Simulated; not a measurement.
Records of electronic-structure calculations.

## Simulated STM of Cr monolayer on Fe(110), started antiferromagnetic

The cell holds 10 atoms: 8 Fe and 2 Cr. Its edges and angles: a = 4.059 Å, b = 2.870 Å, c = 25.118 Å, α = 90.0°, β = 90.0°, γ = 90.0°. Vacuum lies along c.

| Item | Value |
| --- | --- |
| method | plane-wave DFT, PBE, built-in PAW; Tersoff-Hamann images (and 1 further level or step) |
| program | unnamed code |
| settings of one run | cutoff 420 eV, 16×20×1 k-mesh, Fermi-Dirac occupations, smearing width 0.05 eV, collinear spin, surface Cr monolayer on Fe(110), started antiferromagnetic, biases (-0.2, -0.7, -1.5, 0.2, 0.7, 1.5) V, heights (3.5) Å, starting moments 2.5 2.5 2.5 2.5 2.5 2.5 2.5 2.5 3 -3 μB |
| cost | 4 runs, 14 min in all on 4 threads of Intel Xeon Platinum 8488C (Sapphire Rapids), shared host (the runs of this entry) |
| notes | The run is spin-polarised, with a total moment of 18.97 μB a cell (absolute 24.08). The program’s warnings: moment headroom below auto, published levels not confirmed and seeded moment not kept. The in-plane cell was held at the value typed in, not relaxed. |
| work function | 5.00 eV |
| filled states, sample bias -0.2 V, setpoint the mean density at 3.5 Å | corrugation 0.051 Å, highest over Cr |
| filled states, sample bias -0.7 V, setpoint the mean density at 3.5 Å | corrugation 0.097 Å, highest over Fe |
| filled states, sample bias -1.5 V, setpoint the mean density at 3.5 Å | corrugation 0.069 Å, highest over Fe |
| empty states, sample bias +0.2 V, setpoint the mean density at 3.5 Å | corrugation 0.18 Å, highest over Cr |
| empty states, sample bias +0.7 V, setpoint the mean density at 3.5 Å | corrugation 0.19 Å, highest over Cr |
| empty states, sample bias +1.5 V, setpoint the mean density at 3.5 Å | corrugation 0.19 Å, highest over Cr |

The bright spots lie over Cr or, by bias and height, over Fe in the filled states and over Cr in the empty states, with corrugations from 0.051 to 0.19 Å. Between 3 and 5 Å the density falls as exp(−2κz) with κ from 1.11 to 1.21 Å⁻¹, so the current drops by a factor of 9.2 to 11 per ångström.

[Hosts, paths, dates, database ids (printed as entryN), source tags and the programs' standing remarks are cut or masked in the printed files.]
